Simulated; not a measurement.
**Photoemission of amorphous SiO**

Aim: make a small model of amorphous SiO and see how disorder spreads its core levels and valence spectrum.

Main program and level: unnamed code; DFT, LDA, plane-wave PAW, default files, scalar-relativistic.

### 1. Set-up

The cell holds 30 atoms: 15 Si and 15 O. Cell: a = 7.993 Å, b = 7.993 Å, c = 7.993 Å, α = 90.0°, β = 90.0°, γ = 90.0°. How the cell was made: glass; density 2.15 g/cm³; hottest run set to 3400 K; random start, relaxed, three short dynamics runs, relaxed.

### 2. Relaxation

Random starting positions are first pushed apart, with loose settings.

Contents of input.yaml:

```yaml
crystal:
  lattice:
    - [7.9933902033, 0.0, 0.0]
    - [0.0, 7.9933902033, 0.0]
    - [0.0, 0.0, 7.9933902033]
  atoms:
    - { symbol: Si, position: [0.0856491671, 0.2368105066, 0.8012744652] }
    - { symbol: Si, position: [0.5821620361, 0.0941286422, 0.4331269402] }
    - { symbol: Si, position: [0.4790512981, 0.1597389146, 0.7345771514] }
    - { symbol: Si, position: [0.1136720199, 0.3912281905, 0.5167401826] }
    - { symbol: Si, position: [0.4306280204, 0.5867985714, 0.7378377873] }
    - { symbol: Si, position: [0.6962159967, 0.292720749, 0.0014900835] }
    - { symbol: Si, position: [0.8917110704, 0.5851629399, 0.4713096652] }
    - { symbol: Si, position: [0.7732770096, 0.0303460077, 0.7069650957] }
    - { symbol: Si, position: [0.2187154246, 0.8298868743, 0.6576522109] }
    - { symbol: Si, position: [0.7587054612, 0.8784801847, 0.1023199219] }
    - { symbol: Si, position: [0.1463345698, 0.6984263449, 0.291978616] }
    - { symbol: Si, position: [0.6236927281, 0.606883788, 0.9705587631] }
    - { symbol: Si, position: [0.3692863061, 0.0848947722, 0.1935275815] }
    - { symbol: Si, position: [0.6798841672, 0.3682818351, 0.5897002868] }
    - { symbol: Si, position: [0.392970444, 0.3488515772, 0.3480197354] }
    - { symbol: O, position: [0.921427462, 0.5629220649, 0.7439102074] }
    - { symbol: O, position: [0.9471406632, 0.8421153871, 0.7440063436] }
    - { symbol: O, position: [0.389854874, 0.7066524111, 0.0881328438] }
    - { symbol: O, position: [0.6653466802, 0.3328566878, 0.1972187683] }
    - { symbol: O, position: [0.9318454233, 0.2438964933, 0.1470643074] }
    - { symbol: O, position: [0.5363164511, 0.9369338457, 0.1260188515] }
    - { symbol: O, position: [0.9998030283, 0.1436369463, 0.5372977244] }
    - { symbol: O, position: [0.1739113494, 0.7678302622, 0.9376310347] }
    - { symbol: O, position: [0.4157019239, 0.8473039702, 0.2367669227] }
    - { symbol: O, position: [0.703889108, 0.3082567557, 0.3718809492] }
    - { symbol: O, position: [0.8727650626, 0.564917845, 0.9648155496] }
    - { symbol: O, position: [0.6861509613, 0.5609786443, 0.6637430302] }
    - { symbol: O, position: [0.5624684694, 0.666376925, 0.3239121955] }
    - { symbol: O, position: [0.390948789, 0.3565715039, 0.7189069302] }
    - { symbol: O, position: [0.8940218566, 0.4011253999, 0.2703608141] }
kpoints:
  mp_grid: { grid: [1, 1, 1] }
scf:
  occupations: { method: fermi_dirac, width: 0.1 }
  n_extra_bands: 21
hamiltonian:
  xc: lda
  pseudopotentials: { kind: paw }
output:
  forces: true
basis:
  ecutwfc: 320
relax:
  f_tol: 0.2
  max_steps: 25
```

Started as:

```console
dft run input.yaml --threads 3 --pin off --max-ram 8192MiB --backend cpu --events-out ev --progress --plain --runs-dir out
```

Numbers of over 12 decimals in the logs are rounded to 6 here.

Output:

```text
Warning: basis.ecutwfc = 320 eV is below the records' recommended 420 eV, and the density's cutoff is lower with it unless basis.ecutrho_ratio is high enough to keep the records' density cutoff: compare with a run at a higher cutoff
scf.n_extra_bands = 21 over 75 filled bands (N_el = 150.0): the run solves 96 bands
Engine: dft, x86_64-unknown-linux-gnu
Pseudopotentials: kind: paw
Pseudopotential: Si, paw, valence charge 4, recommended cutoff 420 eV (normal), Si.paw
Pseudopotential: O, paw, valence charge 6, recommended cutoff 420 eV (normal), O.paw
Functional definition: SPW92
  exchange = slater_x
  correlation = pw_c
Crystal: 30 atoms, lattice volume = 510.732 Å³
Basis set: ecut = 320 eV, 6619 PW (Γ)
Bands: 96, of which v1, the nominal top of the filled ones, is band 75 counted from 1 (74 counted from 0)
Symmetry: 1 space group operations
Space group: P1 (ITA 1), of the structure as read, at distance tolerance 8.0e-5 Å
k-points: 1
Non-local potential: Si, projectors of the file, l = 0: 2, l = 1: 2, l = 2: 2
Non-local potential: O, projectors of the file, l = 0: 2, l = 1: 2, l = 2: 1
PAW form: soft (Blöchl's): semilocal exchange-correlation on the pseudo side does not see the compensation charge
PAW frozen core: Si, regenerated for the run's functional, and the local potential with it (the file was generated under x = pbe(κ = 0.804, μ = 0.219515), c = pbe(β = 0.066725))
PAW frozen core: O, regenerated for the run's functional, and the local potential with it (the file was generated under x = pbe(κ = 0.804, μ = 0.219515), c = pbe(β = 0.066725))
PAW one-centre angular grid: Si, 110 points (default); XC on 64 Gauss nodes
PAW one-centre angular grid: O, 110 points (default); XC on 64 Gauss nodes
Initial density: superposition of atomic densities (neutral atoms: chi_scale 0, normalization atom), corrected by the library's trained network
Initial wavefunctions: pseudopotential atomic-orbital guess
Functional: x = slater, c = lda
SCF iter   1: F=—  HF=-17398.178711 eV  |F-HF|=—  |Δ(HF+E_count)|=         —  Δρ=2.51e-2  dr2=3.23e0  ethr=1.77e-3  ⟨swp⟩=6.0  Hψ=408  notcnv=0
preconditioner: auto → LDOS  [metal: Δε(μ)=0.131 eV  Ē_g=8.035 eV  σ=0.100 eV  W_gap=0.32  n_scr=92 (ndim 8)  ℏωp=19.7 eV  f_vac=0.034  D(μ)=17.35/eV (n_scr^D=122)  β→1.0]
SCF iter   2: F=—  HF=-17397.848037 eV  |F-HF|=—  |Δ(HF+E_count)|=   3.31e-1  Δρ=1.35e-2  dr2=6.37e-1  ethr=1.77e-3  ⟨swp⟩=3.0  Hψ=194  notcnv=0
SCF iter   3: F=—  HF=-17397.740587 eV  |F-HF|=—  |Δ(HF+E_count)|=   1.07e-1  Δρ=4.19e-3  dr2=9.92e-2  ethr=4.24e-4  ⟨swp⟩=2.0  Hψ=175  notcnv=0
SCF iter   4: F=—  HF=-17397.732192 eV  |F-HF|=—  |Δ(HF+E_count)|=   8.39e-3  Δρ=1.84e-3  dr2=2.18e-2  ethr=6.61e-5  ⟨swp⟩=1.0  Hψ=96  notcnv=0
[...]
relax step   5: F+E_penalty+E_count = -17424.58804971 eV  Δ(F+E_penalty+E_count) = -6.202e0 eV  max|allowed force component| = 4.991e0 eV/Å  Δτ_max = 0.1950 Å  (7 SCF iters, dr2 threshold 1.00e-4 eV, accepted)
relax step  10: F+E_penalty+E_count = -17447.84970909 eV  Δ(F+E_penalty+E_count) = -2.547e0 eV  max|allowed force component| = 2.327e0 eV/Å  Δτ_max = 0.1950 Å  (7 SCF iters, dr2 threshold 1.00e-4 eV, accepted)
relax step  15: F+E_penalty+E_count = -17454.70298257 eV  Δ(F+E_penalty+E_count) = -9.384e-1 eV  max|allowed force component| = 1.197e0 eV/Å  Δτ_max = 0.1904 Å  (6 SCF iters, dr2 threshold 1.00e-4 eV, accepted)
relax step  20: F+E_penalty+E_count = -17458.02651808 eV  Δ(F+E_penalty+E_count) = -6.900e-1 eV  max|allowed force component| = 6.168e-1 eV/Å  Δτ_max = 0.1983 Å  (6 SCF iters, dr2 threshold 1.00e-4 eV, accepted)
relax step  25: F+E_penalty+E_count = -17459.52467082 eV  Δ(F+E_penalty+E_count) = -2.358e-1 eV  max|allowed force component| = 5.142e-1 eV/Å  Δτ_max = 0.1931 Å  (10 SCF iters, accepted)
Step failed. What follows is not a result of the run: it is the report of the last solve that finished, which converged after 10 SCF iterations.
Free energy (F): -17459.524671 eV
Harris-Foulkes:  -17459.524671 eV  (|F-HF|=6.82e-9)
Internal energy: -17459.421654 eV  (E = F + TS)
E sigma→0 (E₀):  -17459.473162 eV
Entropy (-TS):   -0.103017 eV (-3.434 meV/atom)
Fermi energy:    4.675617 eV
--- Per-component energies (eV) ---
  E_band       = -662.658933
  E_kinetic    = 3294.640455
  E_local      = -10241.007143  (includes V_loc(G=0)·N_el)
  E_nonlocal   = 1111.888722
  E_hartree    = 3937.774809
  E_xc         = -1913.836362
  E_vxc        = -2111.409467  (∫ρ·V_xc dr)
  E_paw        = -9494.374999  (= ΣΔE_a)
  E_vpaw       = -592.420693  (= ΣTr[D̂ρ^β])
  E_aug_tail   = 0.100206  (compensation charges beyond the density's cutoff)
  E_ewald      = -4157.326125
  E_core_change = 2.718783  (= ΣΔE_core)
  E_smearing   = -0.103017  (= −TS)
  E_closure    = -0.000000  (closes the sum)
  Σ components = -17459.524671   (vs F -17459.524671, Δ=0.00e0)
--- Forces (eV/Å), atoms counted from 1 ---
  atom   1  Si     0.04465091    -0.03610536    -0.12322646
  atom   2  Si     0.05653176     0.01086791    -0.06960271
  atom   3  Si     0.13456838    -0.04122182    -0.11697678
  atom   4  Si    -0.14849786     0.05390349     0.38561322
  atom   5  Si     0.05984719    -0.13795493    -0.06014114
  atom   6  Si     0.06412827     0.19297857     0.01033516
  atom   7  Si     0.41843415     0.10371973     0.06251495
  atom   8  Si    -0.06596879     0.16082434     0.03923927
[...]
atom  27  O     -0.04103081     0.06175929     0.07179879
  atom  28  O      0.12242904     0.09797838    -0.02349300
  atom  29  O     -0.03299944     0.04530316     0.00623308
  atom  30  O     -0.06027247    -0.18512120    -0.20969504
  max |Σ_I F_I| component: 4.16e-4 eV/Å
End of that report.
Error: geometry relaxation did not converge after 25 steps: max|allowed force component| = 5.14e-1 eV/Å (threshold 2.0e-1). Raise `relax.max_steps` over both its present limit and 25, loosen `relax.f_tol`, or start from a geometry closer to equilibrium. Where this run's directory can be resumed (`checkpoint.write`), a resume goes on for up to `relax.max_steps` more
```

Elapsed: 26 s, on 3 threads of Intel Xeon at 2.80GHz (Skylake/Cascade Lake), shared host; peak memory 0.4 GiB.

The run stopped before the relaxation met all its tests.

The program's message: “Error: geometry relaxation did not converge after 25 steps: max|allowed force component| = 5.14e-1 eV/Å (threshold 2.0e-1). Raise `relax.max_steps` over both its present limit and 25, loosen `relax.f_ …”

(Continued in part 2 of 7.)

[Logs are printed without paths, hosts, clocks, repeated set-up lines and the standing remarks that a program may print on its own settings, such as how far it seeks lower states.]

[Hosts, paths, dates, database ids (printed as entryN), source tags and the programs' standing remarks are cut or masked in the printed files.]

[Maps of the electrostatic potential energy from the program leave out the sawtooth potential of an applied field or a dipole correction, so their vacuum need not be flat; work functions include it.]
